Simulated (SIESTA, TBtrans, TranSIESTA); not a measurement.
# Transport through B chain with one bond drawn out by 0.3 Å, first of a series, part 3 of 5

How does the conductance change along a series of junctions, the first being B chain with one bond drawn out by 0.3 Å? The current runs along the third cell vector; the first and last atoms are layers of the leads.

SIESTA 5.4.2, TranSIESTA 5.4.2 and TBtrans 5.4.2; PBE, numerical atomic orbitals (DZP), PseudoDojo norm-conserving files converted to PSML; Green functions with half-infinite leads (the session's first sound run).

So far, transmission at the Fermi level: step 4 (transmission at zero bias, case stretch 0.3 Å) 1.80. Also open channels of the lead: step 4 2.00.

## Step 6: Transmission and current under bias, case stretch 0.3 Å

This step: PBE, numerical atomic orbitals (DZP), PseudoDojo norm-conserving files converted to PSML; open system by non-equilibrium Green functions (TBtrans 5.4.2).

The transmission is formed anew from the Hamiltonian under bias, and the current is its integral weighted by the difference of the leads' Fermi functions.

Contents of TBT.fdf:

```
TS.Voltage 0.5 eV
%block TBT.k
  1 0 0 0.0
  0 1 0 0.0
  0 0 1 0.0
%endblock TBT.k
%block TBT.Contour.line
  from -2.0125 eV to 2.0125 eV
  delta 0.025 eV
  method mid-rule
%endblock TBT.Contour.line
TBT.T.Bulk true
TBT.DOS.Gf true
TBT.T.Eig 3
TBT.Elecs.Eta 0.0001 eV
TBT.DOS.A true
TBT.Current.Orb true
%include DEV.fdf
```

The run is started by

```sh
$ OMP_NUM_THREADS=1 mpirun -n 4 tbtrans TBT.fdf > s0.tbt0.5.out
```

Output:

```text
[set-up: chosen lines alone; mixer, timer, moment and ruler lines and repeats of a warning are left out throughout]
                           *  WELCOME TO TBtrans  *
reinit: Reading from file TBT.fdf
reinit: System Label: DEV
tbt: Number of transport k-points = 1
tbt: Electronic temperature (reference)             =  300.0000 K
tbt: Voltage                                        =    0.5000 Volts
tbt:           >> Electrodes <<
tbt: >> Left
tbt:   Chemical shift                               =    0.250000 eV
tbt:   Electronic temperature                       =  300.000000 K
tbt:   Electrode self-energy imaginary Eta          =  0.1000E-03 eV
tbt: >> Right
tbt:   Chemical shift                               =   -0.250000 eV
tbt:   Electronic temperature                       =  300.000000 K
tbt:   Electrode self-energy imaginary Eta          =  0.1000E-03 eV
ts:              >> TBtrans contour <<
 Left principal cell is perfect!
 Right principal cell is perfect!
Region (4): [A]-device
  [ 6 -- 9 ]
  [ 1 -- 5 ]
  [ 6 -- 9 ]
  [ 10 -- 14 ]
  [ 6 -- 9 ]
Region (2): [TRI] device region
tbt: [memory] sum of electrode and sparse: 837.680 kB
tbt: Estimated file size of DEV.TBT.nc: 1.803 MB
[...]
Currents (ensure entire Fermi function window):
Left -> Right, V [V] / I [A]: 0.500000     V / 0.349182E-04 A
Left -> Right, V [V] / P [W]: 0.500000     V / -.877436E-05 W
```

Elapsed: 3.7 s, on 4 MPI ranks of Intel Xeon Platinum 8259CL at 2.50GHz (Skylake/Cascade Lake), shared host; peak memory 0.18 GiB.

Numbers from this step:

```
transmission at the Fermi level : 1.801
current                         : 6.98e-5 A, both spins
```

One spin; bias 0.5 V; set to 0 where a lead has no channel. Table of transmission by energy, zero at the mean Fermi level:

| energy (eV) | transmission |
| --- | --- |
| -2.000 | 0 |
| -1.900 | 0 |
| -1.800 | 0 |
| -1.700 | 0 |
| -1.600 | 0 |
| -1.500 | 0 |
| -1.400 | 0 |
| -1.300 | 0 |
| -1.200 | 0 |
| -1.100 | 0 |
| -1.000 | 0 |
| -0.900 | 0 |
| -0.800 | 0 |
| -0.700 | 0 |
| -0.600 | 1.88 |
| -0.550 | 1.89 |
| -0.500 | 1.89 |
| -0.400 | 1.86 |
| -0.300 | 1.84 |
| -0.200 | 1.82 |
| -0.100 | 1.81 |
| 0.000 | 1.80 |
| 0.100 | 1.79 |
| 0.200 | 1.78 |
| 0.300 | 1.78 |
| 0.400 | 1.77 |
| 0.500 | 1.77 |
| 0.600 | 1.76 |
| 0.700 | 1.76 |
| 0.800 | 1.75 |
| 0.900 | 1.75 |
| 1.000 | 1.74 |
| 1.100 | 1.74 |
| 1.200 | 1.74 |
| 1.300 | 1.74 |
| 1.400 | 1.73 |
| 1.500 | 1.73 |
| 1.600 | 1.73 |
| 1.700 | 1.73 |
| 1.800 | 1.72 |
| 1.900 | 1.72 |
| 2.000 | 1.72 |

The current is 69.8 μA for both spins, so I/V is 1.80 G0. TBtrans prints one spin, half of that. By hand: Landauer's sum over the window from -0.25 to 0.25 eV: T at five even points is 1.83, 1.81, 1.80, 1.79, 1.78, Simpson's rule gives a mean of 1.80, and I ≈ 77.48 µS × 1.80 × 0.5 V = 69.8 μA, with sharp Fermi edges.

## Step 7: Self-consistent junction, 0 V, case stretch 0.7 Å

This step: PBE, numerical atomic orbitals (DZP), PseudoDojo norm-conserving files converted to PSML; open system by non-equilibrium Green functions (TranSIESTA 5.4.2).

Changed here: stretch 0.7 Å.

Contents of DEV.fdf:

```
SystemLabel DEV
NumberOfAtoms 14
NumberOfSpecies 1
%block ChemicalSpeciesLabel
  1 5 B
%endblock ChemicalSpeciesLabel
LatticeConstant 1.0 Ang
%block LatticeVectors
  9.000000 0.000000 0.000000
  0.000000 9.000000 0.000000
  0.000000 0.000000 22.400000
%endblock LatticeVectors
AtomicCoordinatesFormat Ang
%block AtomicCoordinatesAndAtomicSpecies
  4.500000 4.500000 0.775000 1
  4.500000 4.500000 2.325000 1
  4.500000 4.500000 3.875000 1
  4.500000 4.500000 5.425000 1
  4.500000 4.500000 6.975000 1
  4.500000 4.500000 8.525000 1
  4.500000 4.500000 10.075000 1
  4.500000 4.500000 12.325000 1
  4.500000 4.500000 13.875000 1
  4.500000 4.500000 15.425000 1
  4.500000 4.500000 16.975000 1
  4.500000 4.500000 18.525000 1
  4.500000 4.500000 20.075000 1
  4.500000 4.500000 21.625000 1
%endblock AtomicCoordinatesAndAtomicSpecies
XC.Functional GGA
XC.Authors PBE
PAO.BasisSize DZP
PAO.EnergyShift 0.01 Ry
PAO.SplitNorm 0.15
Mesh.Cutoff 250 Ry
ElectronicTemperature 300 K
Spin non-polarized
MaxSCFIterations 200
SCF.MustConverge true
SCF.DM.Tolerance 0.002
SCF.H.Tolerance 0.03 eV
TS.SCF.DM.Tolerance 0.0001
TS.SCF.H.Tolerance 2.205e-04 Ry
SCF.Mixer.Method Pulay
SCF.Mixer.Weight 0.1
SCF.Mixer.History 10
WriteMullikenPop 1
%block kgrid.MonkhorstPack
  1 0 0 0.0
  0 1 0 0.0
  0 0 7 0.0
%endblock kgrid.MonkhorstPack
%block TS.Elecs
  Left
  Right
%endblock TS.Elecs
%block TS.Elec.Left
  HS ELEC.TSHS
  chemical-potential Left
  semi-inf-direction -A3
  electrode-position 1
  bulk true
  Eta 0.0001 eV
  Out-of-core true
  tbt.Out-of-core false
%endblock TS.Elec.Left
%block TS.Elec.Right
  HS ELEC.TSHS
  chemical-potential Right
  semi-inf-direction +A3
  electrode-position end -1
  bulk true
  Eta 0.0001 eV
  Out-of-core true
  tbt.Out-of-core false
%endblock TS.Elec.Right
%block TS.ChemPots
  Left
  Right
%endblock TS.ChemPots
%block TS.ChemPot.Left
  mu V/2
  contour.eq
    begin
      C-Left
      T-Left
    end
%endblock TS.ChemPot.Left
%block TS.Contour.C-Left
  part circle
  from -30.0 eV + V/2 to -10 kT + V/2
  points 25
  method g-legendre
%endblock TS.Contour.C-Left
%block TS.Contour.T-Left
  part tail
  from prev to inf
  points 10
  method g-fermi
%endblock TS.Contour.T-Left
%block TS.ChemPot.Right
  mu -V/2
  contour.eq
    begin
      C-Right
      T-Right
    end
%endblock TS.ChemPot.Right
%block TS.Contour.C-Right
  part circle
  from -30.0 eV - V/2 to -10 kT - V/2
  points 25
  method g-legendre
%endblock TS.Contour.C-Right
%block TS.Contour.T-Right
  part tail
  from prev to inf
  points 10
  method g-fermi
%endblock TS.Contour.T-Right
TS.Elecs.Neglect.Principal true
TS.Contours.Eq.Pole 2.5 eV
%block TS.Contours.nEq
  neq
%endblock TS.Contours.nEq
%block TS.Contour.nEq.neq
  part line
  from -|V|/2 - 5 kT to |V|/2 + 5 kT
  delta 0.02 eV
  method mid-rule
%endblock TS.Contour.nEq.neq
SaveElectrostaticPotential true
DM.UseSaveDM true
SolutionMethod transiesta
TS.Voltage 0 eV
TS.SCF.dQ.Converge false
TS.Contours.nEq.Eta 0.005 eV
```

The run is started by

```sh
$ OMP_NUM_THREADS=1 mpirun -n 4 siesta DEV.fdf > s1.scf0.out
```

Output:

```text
[...]
initatomlists: Number of atoms, orbitals, and projectors:     14   182   112
siesta: k-grid: Number of k-points = 4
ts: Voltage                                         =    0.0000 Volts
Attempting to read DM, EDM from TSDE file... Failed...
Attempting to read DM from file... Failed...
InitMesh: MESH = 90 x 90 x 216 = 1749600
[...]
iscf     Eharris(eV)        E_KS(eV)     FreeEng(eV)     dDmax    Ef(eV) dHmax(eV)
[...]
ts-scf:   13    -1603.347320    -1603.330640    -1603.330640  0.000918 -5.526378  0.009415
[...]
ts-q:    10.388    13.699     1.439    13.699     1.439 -0.332E-02
ts-scf:   16    -1603.350437    -1603.349402    -1603.349402  0.000030 -5.526378  0.000269
[...]
SCF Convergence by DM+H criterion
max |DM_out - DM_in|         :     0.0000298181
max |H_out - H_in|      (eV) :     0.0002688120
     Q(TS) - Q(dev)          :    -0.0033195037
SCF cycle converged after 16 iterations
Total charge                  [Q]  :     41.99668
Excess charge                [dQ]  : -3.31950E-03
siesta:         Total =   -1088.649132
siesta:         Fermi =      -5.526378
dhscf: Vacuum level (max, mean) =   -0.145523   -0.196685 eV
Job completed
```

Elapsed: 39 s, on 4 MPI ranks; peak memory 0.91 GiB.

Numbers from this step:

```
excess charge of the open region : -0.00332 e
```

The open region is not held to a fixed charge; it ends 0.0033 electron under neutrality, which is small. The largest force on an atom between the electrode layers and over 3 Å from them is 5.1 eV/Å, so this geometry lies far from its minimum at this level.

## Step 8: Transmission at zero bias, case stretch 0.7 Å

This step: PBE, numerical atomic orbitals (DZP), PseudoDojo norm-conserving files converted to PSML; open system by non-equilibrium Green functions (TBtrans 5.4.2).

TBT.fdf, as its differences from that of step 6:

```diff
@@ -1,2 +1,2 @@
-TS.Voltage 0.5 eV
+TS.Voltage 0 eV
 %block TBT.k
```

The run is started by

```sh
$ OMP_NUM_THREADS=1 mpirun -n 4 tbtrans TBT.fdf > s1.tbt0.out
```

Output:

```text
[set-up: chosen lines alone; mixer, timer, moment and ruler lines and repeats of a warning are left out throughout]
                           *  WELCOME TO TBtrans  *
reinit: Reading from file TBT.fdf
reinit: System Label: DEV
tbt: Number of transport k-points = 1
tbt: Electronic temperature (reference)             =  300.0000 K
tbt: No applied bias
tbt:           >> Electrodes <<
tbt: >> Left
tbt:   Chemical shift                               =    0.000000 eV
tbt:   Electronic temperature                       =  300.000000 K
[...]
tbt:   Chemical shift                               =    0.000000 eV
tbt:   Electronic temperature                       =  300.000000 K
tbt:   Electrode self-energy imaginary Eta          =  0.1000E-03 eV
ts:              >> TBtrans contour <<
 Left principal cell is perfect!
 Right principal cell is perfect!
Region (4): [A]-device
  [ 6 -- 9 ]
  [ 1 -- 5 ]
  [ 6 -- 9 ]
  [ 10 -- 14 ]
  [ 6 -- 9 ]
Region (2): [TRI] device region
tbt: [memory] sum of electrode and sparse: 833.430 kB
tbt: Estimated file size of DEV.TBT.nc: 1.793 MB
[...]
Currents (ensure entire Fermi function window):
Left -> Right, V [V] / I [A]:  0.00000     V /  0.00000     A
Left -> Right, V [V] / P [W]:  0.00000     V /  0.00000     W
```

Wall time 3.8 s (4 MPI ranks); peak memory 0.19 GiB.

The conductance is 1.06 G0, 0.59 times that of the case stretch 0.3 Å. The largest eigenchannels at the Fermi level pass 0.53 and 0.53.

## Step 9: Self-consistent junction under bias, case stretch 0.7 Å, bias 0.5 V

This step: PBE, numerical atomic orbitals (DZP), PseudoDojo norm-conserving files converted to PSML; open system by non-equilibrium Green functions (TranSIESTA 5.4.2).

At this level the bias starts from its own zero-bias density: 0.5 V.

DEV.fdf, as its differences from that of step 7:

```diff
@@ -37,3 +37,3 @@
 Spin non-polarized
-MaxSCFIterations 200
+MaxSCFIterations 120
 SCF.MustConverge true
@@ -42,6 +42,6 @@
 TS.SCF.DM.Tolerance 0.0001
-TS.SCF.H.Tolerance 2.205e-04 Ry
+TS.SCF.H.Tolerance 3.675e-04 Ry
 SCF.Mixer.Method Pulay
 SCF.Mixer.Weight 0.1
-SCF.Mixer.History 10
+SCF.Mixer.History 4
 WriteMullikenPop 1
@@ -134,3 +134,3 @@
 SolutionMethod transiesta
-TS.Voltage 0 eV
+TS.Voltage 0.5 eV
 TS.SCF.dQ.Converge false
```

The run is started by

```sh
$ OMP_NUM_THREADS=1 mpirun -n 4 siesta DEV.fdf > s1.scf0.5.out
```

Output:

```text
[...]
initatomlists: Number of atoms, orbitals, and projectors:     14   182   112
siesta: k-grid: Number of k-points = 4
ts: Voltage                                         =    0.5000 Volts
Attempting to read DM, EDM from TSDE file... Succeeded...
InitMesh: MESH = 90 x 90 x 216 = 1749600
[...]
iscf     Eharris(eV)        E_KS(eV)     FreeEng(eV)     dDmax    Ef(eV) dHmax(eV)
[...]
ts-scf:   12    -1603.310560    -1603.304177    -1603.304177  0.000923 -5.526378  0.011786
ts-q:    10.397    13.699     1.429    13.699     1.440 -0.407E-02
[...]
ts-q:    10.396    13.699     1.429    13.699     1.440 -0.466E-02
ts-scf:   15    -1603.296048    -1603.294499    -1603.294499  0.000086 -5.526378  0.001879
[...]
SCF Convergence by DM+H criterion
max |DM_out - DM_in|         :     0.0000858770
max |H_out - H_in|      (eV) :     0.0018790701
     Q(TS) - Q(dev)          :    -0.0046577570
SCF cycle converged after 15 iterations
Total charge                  [Q]  :     41.99534
Excess charge                [dQ]  : -4.65776E-03
siesta:         Total =   -1088.594228
siesta:         Fermi =      -5.526378
dhscf: Vacuum level (max, mean) =    0.104475   -0.198671 eV
Job completed
```

Elapsed: 28 s, on 4 MPI ranks; peak memory 0.91 GiB.

The open region is not held to a fixed charge; it ends 0.0047 electron under neutrality, which is small.

## Step 10: Transmission and current under bias, case stretch 0.7 Å, bias 0.5 V

This step: PBE, numerical atomic orbitals (DZP), PseudoDojo norm-conserving files converted to PSML; open system by non-equilibrium Green functions (TBtrans 5.4.2).

TBT.fdf, as its differences from that of step 8:

```diff
@@ -1,2 +1,2 @@
-TS.Voltage 0 eV
+TS.Voltage 0.5 eV
 %block TBT.k
```

The run is started by

```sh
$ OMP_NUM_THREADS=1 mpirun -n 4 tbtrans TBT.fdf > s1.tbt0.5.out
```

Output:

```text
[set-up: chosen lines alone; mixer, timer, moment and ruler lines and repeats of a warning are left out throughout]
                           *  WELCOME TO TBtrans  *
reinit: Reading from file TBT.fdf
reinit: System Label: DEV
tbt: Number of transport k-points = 1
tbt: Electronic temperature (reference)             =  300.0000 K
tbt: Voltage                                        =    0.5000 Volts
tbt:           >> Electrodes <<
tbt: >> Left
tbt:   Chemical shift                               =    0.250000 eV
tbt:   Electronic temperature                       =  300.000000 K
[...]
tbt:   Chemical shift                               =   -0.250000 eV
tbt:   Electronic temperature                       =  300.000000 K
tbt:   Electrode self-energy imaginary Eta          =  0.1000E-03 eV
ts:              >> TBtrans contour <<
 Left principal cell is perfect!
 Right principal cell is perfect!
Region (4): [A]-device
  [ 6 -- 9 ]
  [ 1 -- 5 ]
  [ 6 -- 9 ]
  [ 10 -- 14 ]
  [ 6 -- 9 ]
Region (2): [TRI] device region
tbt: [memory] sum of electrode and sparse: 833.430 kB
tbt: Estimated file size of DEV.TBT.nc: 1.793 MB
[...]
Currents (ensure entire Fermi function window):
Left -> Right, V [V] / I [A]: 0.500000     V / 0.208255E-04 A
Left -> Right, V [V] / P [W]: 0.500000     V / -.525670E-05 W
```

It took 3.2 s on 4 MPI ranks; peak memory 0.19 GiB.

The current is 41.7 μA for both spins, so I/V is 1.08 G0. TBtrans prints one spin, half of that. By hand: Landauer's sum over the window from -0.25 to 0.25 eV: T at five even points is 1.10, 1.09, 1.08, 1.06, 1.05, Simpson's rule gives a mean of 1.08, and I ≈ 77.48 µS × 1.08 × 0.5 V = 41.7 μA, with sharp Fermi edges.

## Step 11: Transmission at zero bias, case stretch 1.2 Å

Changed here: stretch 1.2 Å. The self-consistent run for this step, of the same form as before, is left out; it ended after 33 cycles with 0.0075 electron out of balance.

TBT.fdf, as its differences from that of step 10:

```diff
@@ -1,2 +1,2 @@
-TS.Voltage 0.5 eV
+TS.Voltage 0 eV
 %block TBT.k
```

The run is started by

```sh
$ OMP_NUM_THREADS=1 mpirun -n 4 tbtrans TBT.fdf > s2.tbt0.out
```

Output:

```text
[set-up: chosen lines alone; mixer, timer, moment and ruler lines and repeats of a warning are left out throughout]
                           *  WELCOME TO TBtrans  *
reinit: Reading from file TBT.fdf
reinit: System Label: DEV
tbt: Number of transport k-points = 1
tbt: Electronic temperature (reference)             =  300.0000 K
tbt: No applied bias
tbt:           >> Electrodes <<
tbt: >> Left
tbt:   Chemical shift                               =    0.000000 eV
tbt:   Electronic temperature                       =  300.000000 K
[...]
tbt:   Chemical shift                               =    0.000000 eV
tbt:   Electronic temperature                       =  300.000000 K
tbt:   Electrode self-energy imaginary Eta          =  0.1000E-03 eV
ts:              >> TBtrans contour <<
 Left principal cell is perfect!
 Right principal cell is perfect!
Region (4): [A]-device
  [ 6 -- 9 ]
  [ 1 -- 5 ]
  [ 6 -- 8 ]
  [ 10 -- 14 ]
  [ 7 -- 9 ]
Region (2): [TRI] device region
tbt: [memory] sum of electrode and sparse: 797.719 kB
tbt: Estimated file size of DEV.TBT.nc: 1.710 MB
[...]
Currents (ensure entire Fermi function window):
Left -> Right, V [V] / I [A]:  0.00000     V /  0.00000     A
Left -> Right, V [V] / P [W]:  0.00000     V /  0.00000     W
```

Elapsed: 3.2 s, on 4 MPI ranks; peak memory 0.2 GiB.

The conductance is 0.300 G0, 0.17 times that of the case stretch 0.3 Å. The largest eigenchannels at the Fermi level pass 0.15 and 0.15.

## Step 12: Self-consistent junction under bias, case stretch 1.2 Å, bias 0.5 V

This step: PBE, numerical atomic orbitals (DZP), PseudoDojo norm-conserving files converted to PSML; open system by non-equilibrium Green functions (TranSIESTA 5.4.2).

At this level the bias starts from its own zero-bias density: 0.5 V.

DEV.fdf, as its differences from that of step 9:

```diff
@@ -10,3 +10,3 @@
   0.000000 9.000000 0.000000
-  0.000000 0.000000 22.400000
+  0.000000 0.000000 22.900000
 %endblock LatticeVectors
@@ -21,9 +21,9 @@
   4.500000 4.500000 10.075000 1
-  4.500000 4.500000 12.325000 1
-  4.500000 4.500000 13.875000 1
-  4.500000 4.500000 15.425000 1
-  4.500000 4.500000 16.975000 1
-  4.500000 4.500000 18.525000 1
-  4.500000 4.500000 20.075000 1
-  4.500000 4.500000 21.625000 1
+  4.500000 4.500000 12.825000 1
+  4.500000 4.500000 14.375000 1
+  4.500000 4.500000 15.925000 1
+  4.500000 4.500000 17.475000 1
+  4.500000 4.500000 19.025000 1
+  4.500000 4.500000 20.575000 1
+  4.500000 4.500000 22.125000 1
 %endblock AtomicCoordinatesAndAtomicSpecies
```

The run is started by

```sh
$ OMP_NUM_THREADS=1 mpirun -n 4 siesta DEV.fdf > s2.scf0.5.out
```

Output:

```text
[...]
initatomlists: Number of atoms, orbitals, and projectors:     14   182   112
siesta: k-grid: Number of k-points = 4
ts: Voltage                                         =    0.5000 Volts
Attempting to read DM, EDM from TSDE file... Succeeded...
InitMesh: MESH = 90 x 90 x 240 = 1944000
[...]
iscf     Eharris(eV)        E_KS(eV)     FreeEng(eV)     dDmax    Ef(eV) dHmax(eV)
[...]
ts-scf:   51    -1601.270995    -1601.270619    -1601.270619  0.000177 -5.528332  0.002255
ts-q:    10.380    13.699     1.443    13.699     1.439 -0.778E-02
[...]
ts-q:    10.380    13.699     1.443    13.699     1.439 -0.775E-02
ts-scf:   54    -1601.272854    -1601.272639    -1601.272639  0.000053 -5.528332  0.000224
[...]
SCF Convergence by DM+H criterion
max |DM_out - DM_in|         :     0.0000529328
max |H_out - H_in|      (eV) :     0.0002235174
     Q(TS) - Q(dev)          :    -0.0077490091
SCF cycle converged after 54 iterations
Total charge                  [Q]  :     41.99225
Excess charge                [dQ]  : -7.74901E-03
siesta:         Total =   -1086.570965
siesta:         Fermi =      -5.528332
dhscf: Vacuum level (max, mean) =    0.105547   -0.190422 eV
Job completed
```

It took 66 s on 4 MPI ranks; peak memory 0.95 GiB.

The open region is not held to a fixed charge; it ends 0.0077 electron under neutrality, which is small.

## Step 13: Transmission and current under bias, case stretch 1.2 Å, bias 0.5 V

This step: PBE, numerical atomic orbitals (DZP), PseudoDojo norm-conserving files converted to PSML; open system by non-equilibrium Green functions (TBtrans 5.4.2).

TBT.fdf, as its differences from that of step 11:

```diff
@@ -1,2 +1,2 @@
-TS.Voltage 0 eV
+TS.Voltage 0.5 eV
 %block TBT.k
```

The run is started by

```sh
$ OMP_NUM_THREADS=1 mpirun -n 4 tbtrans TBT.fdf > s2.tbt0.5.out
```

Output:

```text
[set-up: chosen lines alone; mixer, timer, moment and ruler lines and repeats of a warning are left out throughout]
                           *  WELCOME TO TBtrans  *
reinit: Reading from file TBT.fdf
reinit: System Label: DEV
tbt: Number of transport k-points = 1
tbt: Electronic temperature (reference)             =  300.0000 K
tbt: Voltage                                        =    0.5000 Volts
tbt:           >> Electrodes <<
tbt: >> Left
tbt:   Chemical shift                               =    0.250000 eV
tbt:   Electronic temperature                       =  300.000000 K
[...]
tbt:   Chemical shift                               =   -0.250000 eV
tbt:   Electronic temperature                       =  300.000000 K
tbt:   Electrode self-energy imaginary Eta          =  0.1000E-03 eV
ts:              >> TBtrans contour <<
 Left principal cell is perfect!
 Right principal cell is perfect!
Region (4): [A]-device
  [ 6 -- 9 ]
  [ 1 -- 5 ]
  [ 6 -- 8 ]
  [ 10 -- 14 ]
  [ 7 -- 9 ]
Region (2): [TRI] device region
tbt: [memory] sum of electrode and sparse: 797.719 kB
tbt: Estimated file size of DEV.TBT.nc: 1.710 MB
[...]
Currents (ensure entire Fermi function window):
Left -> Right, V [V] / I [A]: 0.500000     V / 0.585149E-05 A
Left -> Right, V [V] / P [W]: 0.500000     V / -.146608E-05 W
```

Run time: 3.1 s. Hardware: 4 MPI ranks; peak memory 0.2 GiB.

The current is 11.7 μA for both spins, so I/V is 0.302 G0. TBtrans prints one spin, half of that. By hand: Landauer's sum over the window from -0.25 to 0.25 eV: T at five even points is 0.300, 0.304, 0.304, 0.301, 0.297, Simpson's rule gives a mean of 0.302, and I ≈ 77.48 µS × 0.302 × 0.5 V = 11.7 μA, with sharp Fermi edges.

[end of part 3 of 5]

[Logs are printed without paths, hosts, clocks, repeated set-up lines and the standing remarks that a program may print on its own settings, such as how far it seeks lower states.]

[Hosts, paths, dates, database ids (printed as entryN), source tags and the programs' standing remarks are cut or masked in the printed files.]

[The hand estimate by Mott's formula is printed only where it lies within 25 % of the full integral.]
